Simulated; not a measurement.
Computed results, one entry a study.

```cif
data_zrtese
_symmetry_space_group_name_H-M 'P 1'
_symmetry_Int_Tables_number 1
_cell_length_a 3.8077
_cell_length_b 3.8077
_cell_length_c 30.0000
_cell_angle_alpha 90.000
_cell_angle_beta 90.000
_cell_angle_gamma 120.000
_cell_volume 376.69
loop_
_atom_site_label
_atom_site_type_symbol
_atom_site_fract_x
_atom_site_fract_y
_atom_site_fract_z
_atom_site_occupancy
Zr1 Zr 0.00000 0.00000 0.33670 1
Se2 Se 0.33333 0.66667 0.38636 1
Te3 Te 0.66667 0.33333 0.27361 1
_calc_subject 'Lattice dynamics of ZrTeSe monolayer, Janus'
_calc_method 'DFT PBEsol, scalar-relativistic, plane waves, PAW; PAW set soft_1'
_calc_program 'unnamed code'
_calc_settings_of_one_run 'cutoff 420 eV, 12×12×1 k-mesh, 3×3×1 q-mesh, Methfessel-Paxton occupations, smearing width 0.2 eV, PAW set soft 1'
_calc_cost '5 runs, 13 min in all on 4 threads of Arm Neoverse V1, shared host (the runs of this entry)'
_calc_notes 'Values taken over the cell’s volume include its vacuum. The program’s warnings: vibrations at or below zero. With no gap, or one that is small against the smearing, the frequencies hang on the k mesh and the smearing, most of all near Kohn anomalies. In a sheet or slab the interpolated bending branch near Γ is rough, since the rotational sum rule isn’t imposed. A semilocal functional can close a gap that the real compound would have, so the metallic treatment may be an artefact of the level. Spin-orbit coupling is left out, which can matter for the heavy elements here. The PAW files were made for PBE and serve the other functionals too. The starting cell was built on a prototype and not taken from a measurement. These are harmonic frequencies at zero temperature: anharmonic shifts, linewidths and thermal expansion are left out.'
_calc_space_group_after_relaxation_within_0p01_a 'P3m1'
_calc_area_per_atom '4.18 Å²'
_calc_electronic_character 'no gap on this mesh'
_calc_highest_optical_mode_at_the_zone_centre_no_lo_to_term '248 cm⁻¹'
_calc_lowest_optical_zone_centre_mode '97.6 cm⁻¹'
_calc_lowest_mode_on_the_q_mesh_acoustic_modes_at_gamma_apart '47.9 cm⁻¹'
_calc_highest_frequency_on_the_path_or_at_a_solved_wavevector '248 cm⁻¹'
_calc_imaginary_modes_on_the_3x3x1_q_mesh 'none'
```

[Logs are printed without paths, hosts, clocks, repeated set-up lines and the standing remarks that a program may print on its own settings, such as how far it seeks lower states.]

[Hosts, paths, dates, database ids (printed as entryN), source tags and the programs' standing remarks are cut or masked in the printed files.]
